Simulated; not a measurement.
# PbF2 (model cell, started as rutile): a soft mode frozen in

Aim: this structure of PbF2 (model cell, started as rutile) is to be tested for unstable modes, and one is followed downhill.

Main program and level: unnamed code; DFT PBEsol, scalar-relativistic, plane waves, PAW.

The structure was built from a prototype and need not be the compound's stable phase.

### 1. Starting point

It takes space group P4_2/mnm (No. 136, tetragonal). The conventional cell has a = 5.596 Å, b = 5.596 Å, c = 3.888 Å, α = 90.00°, β = 90.00°, γ = 90.00°. Nearest to Pb lie 6 F at 2.44 to 2.47 Å. F has 3 Pb at 2.44 to 2.47 Å nearest. Farther neighbours and most contacts between anions are not listed.

### 2. Response at finite wavevector

The cell comes from relaxations at this level that are not shown. The mesh has a single point along some directions, so zone-edge points there are not solved. Linear response on a 1×1×2 q mesh gives force constants as far as a supercell of that size would, and the tensors from the zone-centre run are typed in so that the long-range dipole term is interpolated apart.

input.yaml

```yaml
crystal:
  lattice:
    - [5.5955789177, 0.0, 0.0]
    - [0.0, 5.5955789177, 0.0]
    - [0.0, 0.0, 3.8880504769]
  atoms:
    - { symbol: Pb, position: [0.0, 0.0, 0.0] }
    - { symbol: Pb, position: [0.5, 0.5, 0.5] }
    - { symbol: F, position: [0.307730761, 0.307730761, 0.0] }
    - { symbol: F, position: [0.692269239, 0.692269239, 0.0] }
    - { symbol: F, position: [0.807730761, 0.192269239, 0.5] }
    - { symbol: F, position: [0.192269239, 0.807730761, 0.5] }
kpoints:
  mp_grid: { grid: [4, 4, 6] }
hamiltonian:
  xc: pbesol
scf:
  occupations: { method: fixed }
output:
  eigenvalues: true
phonons:
  method: dfpt
  qmesh: [1, 1, 2]
  temperatures: { t_max: 1000, t_step: 50 }
  qpath:
    path:
      - [[0.0, 0.0, 0.0], [0.0, 0.5, 0.0], [0.5, 0.5, 0.0], [0.0, 0.0, 0.0], [0.0, 0.0, 0.5], [0.0, 0.5, 0.5], [0.5, 0.5, 0.5], [0.0, 0.0, 0.5]]
      - [[0.0, 0.5, 0.0], [0.0, 0.5, 0.5]]
      - [[0.5, 0.5, 0.0], [0.5, 0.5, 0.5]]
    npoints: 10
  non_analytic_term:
    high_frequency_dielectric_tensor: [[3.0708, 0.0, 0.0], [0.0, 3.0708, 0.0], [0.0, 0.0, 3.2795]]
    born_effective_charges:
      - { species: Pb, tensor: [[2.8893, 0.4633, 0.0], [0.4633, 2.8893, 0.0], [0.0, 0.0, 3.5877]] }
      - { species: Pb, tensor: [[2.8893, -0.4633, 0.0], [-0.4633, 2.8893, 0.0], [0.0, 0.0, 3.5877]] }
      - { species: F, tensor: [[-1.4446, -0.9862, 0.0], [-0.9862, -1.4446, 0.0], [0.0, 0.0, -1.7939]] }
      - { species: F, tensor: [[-1.4446, -0.9862, 0.0], [-0.9862, -1.4446, 0.0], [0.0, 0.0, -1.7939]] }
      - { species: F, tensor: [[-1.4446, 0.9862, 0.0], [0.9862, -1.4446, 0.0], [0.0, 0.0, -1.7939]] }
      - { species: F, tensor: [[-1.4446, 0.9862, 0.0], [0.9862, -1.4446, 0.0], [0.0, 0.0, -1.7939]] }
    source: "zone-centre run at this cell"
```

The run is started by

```sh
$ dft run input.yaml --threads 8 --pin off --max-ram 14336MiB --backend cpu --events-out ev --progress --plain --runs-dir out
```

Numbers of over 12 decimals in the logs are rounded to 6 here.

The program printed:

```text
Warning: phonons: the dynamical matrix that this run interpolates holds no multipole term above the dipole-dipole one, and a site of this crystal is no centre of inversion, so its interpolated transverse optical and acoustic branches and sound speeds can stay off near Gamma, and the density of states and the thermodynamics with them. What a run solves at a wave vector of phonons.qpoints, Gamma apart, where the deck admits one, is free of this, and under fd what a larger phonons.supercell samples
Engine: dft, aarch64-unknown-linux-gnu
Pseudopotentials: kind: paw
Pseudopotential: Pb, paw, valence charge 14, recommended cutoff 420 eV (normal), Pb.paw
Pseudopotential: F, paw, valence charge 7, recommended cutoff 420 eV (normal), F.paw
Functional definition: PBEsol
  exchange = pbesol_x
  correlation = pbesol_c
Crystal: 6 atoms, lattice volume = 121.737 Å³
Basis set: ecut = 420 eV, 2401 PW (Γ), exchange–correlation on 80×80×60 points (8 copies of the dense FFT grid, shifted against one another)
Bands: 34, of which v1, the nominal top of the filled ones, is band 28 counted from 1 (27 counted from 0)
Symmetry: 16 space group operations
k-points: 24 of 96
Non-local potential: Pb, projectors of the file, l = 0: 2, l = 1: 2, l = 2: 2, l = 3: 2
Non-local potential: F, projectors of the file, l = 0: 2, l = 1: 2, l = 2: 1
PAW form: soft (Blöchl's): semilocal exchange-correlation on the pseudo side does not see the compensation charge
PAW frozen core: Pb, regenerated for the run's functional, and the local potential with it (the file was generated under x = pbe(κ = 0.804, μ = 0.219515), c = pbe(β = 0.066725))
PAW frozen core: F, regenerated for the run's functional, and the local potential with it (the file was generated under x = pbe(κ = 0.804, μ = 0.219515), c = pbe(β = 0.066725))
PAW one-centre angular grid: Pb, 590 points (default); XC on 64 Gauss nodes
PAW one-centre angular grid: F, 110 points (default); XC on 64 Gauss nodes
Initial density: superposition of atomic densities (neutral atoms: chi_scale 0, normalization atom), corrected by the library's trained network
Initial wavefunctions: pseudopotential atomic-orbital guess
Functional: x = pbesol(κ = 0.804, μ = 0.123457), c = pbesol(β = 0.046)
SCF iter   1: F=—  HF=-26714.058298 eV  |F-HF|=—  |Δ(HF+E_count)|=         —  Δρ=1.19e-2  dr2=1.15e-1  ethr=1.77e-3  ⟨swp⟩=5.0  Hψ=2855  notcnv=0  defer=92
preconditioner: auto → Resta (q_TF=auto, 2.397 Å⁻¹)  ε∞=3.5  [insulator: Δε(μ)=3.527 eV  Ē_g=15.775 eV  n_scr=30 (ndim 8)  ℏωp=25.2 eV  f_vac=0.219  ε∞_Penn≈3.5]
SCF iter   2: F=—  HF=-26714.032529 eV  |F-HF|=—  |Δ(HF+E_count)|=   2.58e-2  Δρ=3.54e-3  dr2=7.54e-3  ethr=2.05e-4  ⟨swp⟩=2.1  Hψ=1725  notcnv=0  defer=94
SCF iter   3: F=—  HF=-26714.030703 eV  |F-HF|=—  |Δ(HF+E_count)|=   1.83e-3  Δρ=6.57e-4  dr2=3.62e-4  ethr=1.35e-5  ⟨swp⟩=2.0  Hψ=1306  notcnv=0  defer=95
SCF iter   4: F=—  HF=-26714.030809 eV  |F-HF|=—  |Δ(HF+E_count)|=   1.06e-4  Δρ=1.14e-4  dr2=1.78e-5  ethr=6.46e-7  ⟨swp⟩=2.0  Hψ=1400  notcnv=0  defer=95
SCF iter   5: F=—  HF=-26714.030824 eV  |F-HF|=—  |Δ(HF+E_count)|=   1.54e-5  Δρ=2.35e-5  dr2=8.53e-7  ethr=3.17e-8  ⟨swp⟩=2.0  Hψ=1111  notcnv=0  defer=52
SCF iter   6: F=—  HF=-26714.030824 eV  |F-HF|=—  |Δ(HF+E_count)|=   1.37e-7  Δρ=8.31e-6  dr2=1.20e-7  ethr=1.52e-9  ⟨swp⟩=3.0  Hψ=1344  notcnv=0  defer=41
SCF iter   7: F=—  HF=-26714.030824 eV  |F-HF|=—  |Δ(HF+E_count)|=   2.71e-7  Δρ=2.00e-6  dr2=5.31e-9  ethr=2.14e-10  ⟨swp⟩=2.0  Hψ=1104  notcnv=0  defer=41
SCF iter   8: F=—  HF=-26714.030824 eV  |F-HF|=—  |Δ(HF+E_count)|=   1.53e-8  Δρ=4.80e-7  dr2=3.13e-10  ethr=9.47e-12  ⟨swp⟩=2.0  Hψ=1391  notcnv=0  defer=41
SCF iter   9: F=—  HF=-26714.030824 eV  |F-HF|=—  |Δ(HF+E_count)|=  2.76e-10  Δρ=7.95e-8  dr2=1.14e-11  ethr=1.00e-12  ⟨swp⟩=2.0  Hψ=1336  notcnv=0  defer=41
SCF iter  10: F=-26714.030824 eV  HF=-26714.030824 eV  |F-HF|=3.64e-12  |Δ(HF+E_count)|=  2.55e-11  Δρ=2.09e-8  dr2=6.78e-13  ethr=1.00e-12  ⟨swp⟩=11.2  Hψ=4509  notcnv=0
SCF 1 converged in 10 iterations: F = -26714.030824 eV  dr2 = 6.78e-13
  greatest PAW one-centre occupation: 0.985 electrons in one spin orbital (limit 2), on the Pb atom at site 0 (counted from 0), in its partial waves of l = 2
NSCF: frozen V_eff on 24 k-points
NSCF: frozen V_eff on 40 k-points
DFPT response loops at q = (0, 0, 0) (fractional): preconditioner auto → none (the input reference at scf.mixing.eps_inf says where Resta's filter doesn't serve); β = 0.50; Broyden in place of MSR1
NSCF: frozen V_eff on 80 k-points
DFPT response loops at q = (0, 0, -0.5) (fractional): mixed as the last ones told, above
SCF converged after 10 iterations
Free energy (F): -26714.030824 eV
Harris-Foulkes:  -26714.030824 eV  (|F-HF|=3.64e-12)
Internal energy: -26714.030824 eV  (E = F + TS)
E sigma→0 (E₀):  -26714.030824 eV
Fermi energy:    3.753022 eV
--- Per-component energies (eV) ---
  E_band       = -349.841249
  E_kinetic    = 1394.211763
  E_local      = -5115.197454  (includes V_loc(G=0)·N_el)
  E_nonlocal   = 999.885371
  E_hartree    = 1980.674279
  E_xc         = -753.409656
  E_vxc        = -671.313741  (∫ρ·V_xc dr)
  E_paw        = -21276.977511  (= ΣΔE_a)
  E_vpaw       = -918.783881  (= ΣTr[D̂ρ^β])
  E_aug_tail   = 0.008158  (compensation charges beyond the density's cutoff)
  E_ewald      = -3943.519778
  E_core_change = 0.294004  (= ΣΔE_core)
  E_smearing   = -0.000000  (= −TS)
  E_closure    = -0.000000  (closes the sum)
  Σ components = -26714.030824   (vs F -26714.030824, Δ=0.00e0)
--- Band table (eV; the first three rows and the last of 24) ---
  k-point 0: bands = [... 24 lower, 1.3158, 1.3158, 1.5627, 3.7050, 7.5030, 7.5030, 10.6994, 10.6994, ... 2 higher]
  k-point 1: bands = [... 24 lower, 1.3176, 1.4818, 1.5106, 3.7530, 7.9725, 7.9725, 9.8319, 10.6956, ... 2 higher]
  k-point 2: bands = [... 24 lower, 1.2741, 1.3666, 2.4597, 3.7042, 8.9481, 9.0046, 9.0046, 9.6719, ... 2 higher]
  k-point 23: bands = [... 24 lower, 1.3500, 1.3500, 2.9253, 2.9253, 9.1266, 9.1266, 9.3628, 9.3628, ... 2 higher]
--- Phonons (Γ-DFPT): 4 representative perturbations + reference (Σ response iterations 13) ---
  ASR residual: 1.997e-5 → 0.000e0 eV/Å²; symmetrization residual: 6.455e-6 eV/Å²
  ASR residual per site (eV/Å²): 1.90e-5 1.90e-5 2.00e-5 2.00e-5 2.00e-5 2.00e-5
  Γ frequencies (cm⁻¹): 0.00 0.00 0.00 39.56 45.44 45.44 48.08 72.72 114.17 114.17 115.03 151.61 161.06 161.06 221.76 221.76 292.60 371.31
--- Phonons (arbitrary-q DFPT): 2 irreducible q on the 1×1×2 mesh ---
  q = [0.0000, 0.0000, 0.0000] (star 1, of the zone-centre solve; hermiticity 2.27e-6, symmetrization 2.36e-12): -0.00 -0.00 0.00 39.56 45.44 45.44 48.08 72.72 114.17 114.17 115.03 151.61 161.06 161.06 221.76 221.76 292.60 371.31
  q = [0.0000, 0.0000, -0.5000] (star 1, 4 solved perturbations in 136 linear systems a pass and spin channel, the states on 40 of 96 k-point pairs; hermiticity 2.01e-6, symmetrization 1.01e-12): -59.57 -59.57 65.61 65.61 75.30 75.30 100.42 100.42 117.24 117.24 117.48 117.48 198.95 198.95 226.12 226.12 328.01 328.01
  sum rule: each row above includes the acoustic sum rule's correction from the zone centre's row sums; it moved no ω² by more than (0.70 cm⁻¹)²
  mesh force constants: q→R imaginary residual 0.00e0; ASR residual 1.997e-5 → 0.000e0 eV/Å²; symmetrization residual 2.665e-15 eV/Å²
  interpolated dispersion: 94 rows × 18 modes
  density of states and harmonic sums: on the 11×11×16 q-mesh, interpolated from the force constants of a 1×1×2 supercell (with the dipole–dipole term of supplied tensors)
  largest difference from the sums on the solved wave vectors: F 4.22e-1 eV, S 5.89e-4 and C_V 1.65e-4 eV/K
  zero-point energy: 0.154670 eV/cell   skipped modes (ω ≤ 0): 125, of them read as no rigid motion or as one in doubt: 122 (5.713e-1 modes/cell left out, lowest -59.57 cm⁻¹)   left out of the sums: 3.18e-2 of the cell's modes: C_V's classical limit lies that fraction below 3 k_B per atom; for a crystal, a wire or a layer, F and S can be off by more, and a phonons.interpolated_qmesh denser along its periods is the remedy for the sampling
```

Elapsed: 18 s, on 8 threads of Arm Neoverse V2, shared host; peak memory 0.97 GiB; 2.2 min of CPU time.

The column dr2 measures how far the density is from self-consistency, as an energy; F and HF (Harris–Foulkes) agree once it is small.

This step gave:

```
gap on the k-mesh                                             : 3.629 eV
volume per atom                                               : 20.29 Å³
sum-rule residual before enforcement                          : 2.00e-5 eV/Å²
point group                                                   : 4/mmm
highest optical mode at the zone centre (no LO-TO term)       : 371.3 cm⁻¹
lowest optical zone-centre mode                               : 39.56 cm⁻¹
lowest mode on the q mesh (acoustic modes at Γ apart)         : -59.57 cm⁻¹
highest frequency at a solved wavevector (no LO-TO term at Γ) : 371.3 cm⁻¹
```

Frequencies (cm⁻¹) solved at each irreducible wavevector; negative means imaginary. Frequencies by wavevector, by row:

```csv
q in reciprocal lattice units,star,mode 1,mode 2,mode 3,mode 4,mode 16,mode 17,mode 18
0 0 0,1,0,0,0,39.6,221.8,292.6,371.3
0 0 -0.5,1,-59.6,-59.6,65.6,65.6,226.1,328,328
```

Symmetry leaves 2 wavevectors to solve. The lowest mode among them, the acoustic zeros apart, lies at q = (0, 0, -0.5) and is imaginary, 59.6i cm⁻¹, so the energy falls along it.

### 3. The mode frozen in, largest atomic shift 0 Å

The mode followed lies at q = (0, 0, -0.5) with frequency 59.6i cm⁻¹ and is 2-fold degenerate, the softest among the wavevectors solved. At small amplitude the distorted cell has space group no. 92 by a symmetry search on the positions. The undistorted cell that holds it gives the zero of energy on the same k mesh.

System of this step: PbF2 (model cell, started as rutile). It takes space group P4_2/mnm (No. 136, tetragonal). The conventional cell has a = 5.596 Å, b = 5.596 Å, c = 3.888 Å, α = 90.00°, β = 90.00°, γ = 90.00°. Nearest to Pb lie 6 F at 2.44 to 2.47 Å. F has 3 Pb at 2.44 to 2.47 Å nearest. Farther neighbours and most contacts between anions are not listed.

input.yaml

```yaml
crystal:
  lattice:
    - [5.5955789177, 0.0, 0.0]
    - [0.0, 5.5955789177, 0.0]
    - [0.0, 0.0, 7.7761009538]
  atoms:
    - { symbol: Pb, position: [0.0, 0.0, 0.0] }
    - { symbol: Pb, position: [0.0, 0.0, 0.5] }
    - { symbol: Pb, position: [0.5, 0.5, 0.25] }
    - { symbol: Pb, position: [0.5, 0.5, 0.75] }
    - { symbol: F, position: [0.307730761, 0.307730761, 0.0] }
    - { symbol: F, position: [0.307730761, 0.307730761, 0.5] }
    - { symbol: F, position: [0.692269239, 0.692269239, 0.0] }
    - { symbol: F, position: [0.692269239, 0.692269239, 0.5] }
    - { symbol: F, position: [0.807730761, 0.192269239, 0.25] }
    - { symbol: F, position: [0.807730761, 0.192269239, 0.75] }
    - { symbol: F, position: [0.192269239, 0.807730761, 0.25] }
    - { symbol: F, position: [0.192269239, 0.807730761, 0.75] }
kpoints:
  mp_grid: { grid: [4, 4, 4] }
hamiltonian:
  xc: pbesol
scf:
  occupations: { method: gaussian, width: 0.02 }
output:
  forces: true
  stress: true
  eigenvalues: true
```

The program printed:

```text
[...]
Crystal: 12 atoms, lattice volume = 243.474 Å³
Basis set: ecut = 420 eV, 4773 PW (Γ), exchange–correlation on 80×80×108 points (8 copies of the dense FFT grid, shifted against one another)
Bands: 68, of which v1, the nominal top of the filled ones, is band 56 counted from 1 (55 counted from 0)
Symmetry: 32 space group operations
[...]
k-points: 18 of 64
[...]
k-point 0: bands = [... 52 lower, 1.5626, 3.2820, 3.2820, 3.7050, 7.5030, 7.5030, 8.8926, 8.8926, ... 5 higher]
  k-point 1: bands = [... 52 lower, 1.5332, 2.6934, 3.6398, 3.7371, 7.7771, 7.7771, 8.8504, 9.2718, ... 5 higher]
  k-point 2: bands = [... 52 lower, 1.9650, 1.9650, 3.7616, 3.7616, 8.4602, 8.4602, 8.4602, 8.4602, ... 5 higher]
  k-point 17: bands = [... 52 lower, 2.8027, 2.8027, 2.8027, 2.8027, 8.1511, 8.1511, 8.1511, 8.1511, ... 5 higher]
[key lines of the parts left out:]
SCF converged after 7 iterations
Free energy (F): -53428.061617 eV
Fermi energy:    5.571838 eV
P = ⅓ Tr σ = -0.0038 GPa (-0.038 kbar)
```

Elapsed: 2.1 s, on 8 threads; peak memory 1.1 GiB.

Numbers from this step:

```
pressure                         : -0.003758 GPa
gap on the k-mesh                : 3.620 eV
energy from the undistorted cell : 0 meV/atom
```

At this level the gap is 3.62 eV on the k-mesh of the self-consistent run, which can miss the band edges.

### 4. The mode frozen in, largest atomic shift 0.32 Å

The atoms are moved along the unstable eigenvector, the largest shift by 0.32 Å, with the cell fixed.

input.yaml

```yaml
crystal:
  lattice:
    - [5.5955789177, 0.0, 0.0]
    - [0.0, 5.5955789177, 0.0]
    - [0.0, 0.0, 7.7761009538]
  atoms:
    - { symbol: Pb, position: [0.0079427055, -0.0079427055, 0.0] }
    - { symbol: Pb, position: [-0.0079427055, 0.0079427055, 0.5] }
    - { symbol: Pb, position: [0.5079427055, 0.5079427055, 0.25] }
    - { symbol: Pb, position: [0.4920572945, 0.4920572945, 0.75] }
    - { symbol: F, position: [0.2846582925, 0.3308032295, 0.0337959966] }
    - { symbol: F, position: [0.3308032295, 0.2846582925, 0.4662040034] }
    - { symbol: F, position: [0.6691967705, 0.7153417075, -0.0337959966] }
    - { symbol: F, position: [0.7153417075, 0.6691967705, 0.5337959966] }
    - { symbol: F, position: [0.7846582925, 0.1691967705, 0.2162040034] }
    - { symbol: F, position: [0.8308032295, 0.2153417075, 0.7837959966] }
    - { symbol: F, position: [0.1691967705, 0.7846582925, 0.2837959966] }
    - { symbol: F, position: [0.2153417075, 0.8308032295, 0.7162040034] }
kpoints:
  mp_grid: { grid: [4, 4, 4] }
hamiltonian:
  xc: pbesol
scf:
  occupations: { method: gaussian, width: 0.02 }
output:
  forces: true
  stress: true
  eigenvalues: true
```

The program printed:

```text
[...]
Crystal: 12 atoms, lattice volume = 243.474 Å³
Basis set: ecut = 420 eV, 4773 PW (Γ), exchange–correlation on 80×80×108 points (8 copies of the dense FFT grid, shifted against one another)
Bands: 68, of which v1, the nominal top of the filled ones, is band 56 counted from 1 (55 counted from 0)
Symmetry: 8 space group operations
[...]
k-points: 18 of 64
[...]
k-point 0: bands = [... 52 lower, 1.5622, 3.0092, 3.0092, 3.4800, 7.6952, 7.6952, 8.7414, 8.7414, ... 5 higher]
  k-point 1: bands = [... 52 lower, 1.5347, 2.5428, 3.3352, 3.5007, 7.8726, 7.9918, 8.7758, 9.0863, ... 5 higher]
  k-point 2: bands = [... 52 lower, 1.9632, 1.9632, 3.4907, 3.4907, 8.4272, 8.4272, 8.6455, 8.6455, ... 5 higher]
  k-point 17: bands = [... 52 lower, 2.7051, 2.7051, 2.7051, 2.7051, 8.0649, 8.0649, 8.0649, 8.0649, ... 5 higher]
[key lines of the parts left out:]
SCF converged after 7 iterations
Free energy (F): -53428.110155 eV
Fermi energy:    5.403847 eV
P = ⅓ Tr σ = -0.6415 GPa (-6.415 kbar)
```

It took 2.5 s on 8 threads; peak memory 0.95 GiB; 18 s of CPU time.

This step gave:

```
pressure                         : -0.6415 GPa
gap on the k-mesh                : 3.806 eV
energy from the undistorted cell : -4.045 meV/atom
```

The energy, extrapolated to zero smearing, is -4.04 meV/atom against the undistorted cell.

The run ends at a pressure of -0.64 GPa, with forces up to 0.13 eV/Å.

### 5. Energy along the mode, all amplitudes (two of the runs are shown above)

An imaginary frequency means negative curvature, so the energy should fall and then rise again as anharmonic terms take over.

This step gave:

| Quantity | Value |
| --- | --- |
| depth at the lowest point sampled | 4.045 meV/atom |
| largest atomic shift at that point | 0.32 Å |

The energy from the parent by largest atomic shift:

```csv
largest atomic shift (Å),energy from the parent (meV/atom)
0.000,0
0.040,-0.158
0.080,-0.611
0.140,-1.71
0.220,-3.36
0.320,-4.04
0.450,1.44
0.600,22.8
```

Displacement at unit largest shift by atom:

```csv
atom,x (Å),y (Å),z (Å),size
Pb1,0.139,-0.139,0.000,0.197
Pb2,-0.139,0.139,0.000,0.197
Pb3,0.139,0.139,0.000,0.197
Pb4,-0.139,-0.139,0.000,0.197
F5,-0.403,0.403,0.821,0.999
F6,0.403,-0.403,-0.821,0.999
F7,-0.403,0.403,-0.821,0.999
F8,0.403,-0.403,0.821,0.999
F9,-0.403,-0.403,-0.821,0.999
F10,0.403,0.403,0.821,0.999
F11,-0.403,-0.403,0.821,0.999
F12,0.403,0.403,-0.821,0.999
```

The lowest of the steps tried is at 0.32 Å, 4.04 meV/atom below the parent; the bottom of the well need not coincide with a step.

[end of part 1 of 2]

[Logs are printed without paths, hosts, clocks, repeated set-up lines and the standing remarks that a program may print on its own settings, such as how far it seeks lower states.]

[Hosts, paths, dates, database ids (printed as entryN), source tags and the programs' standing remarks are cut or masked in the printed files.]
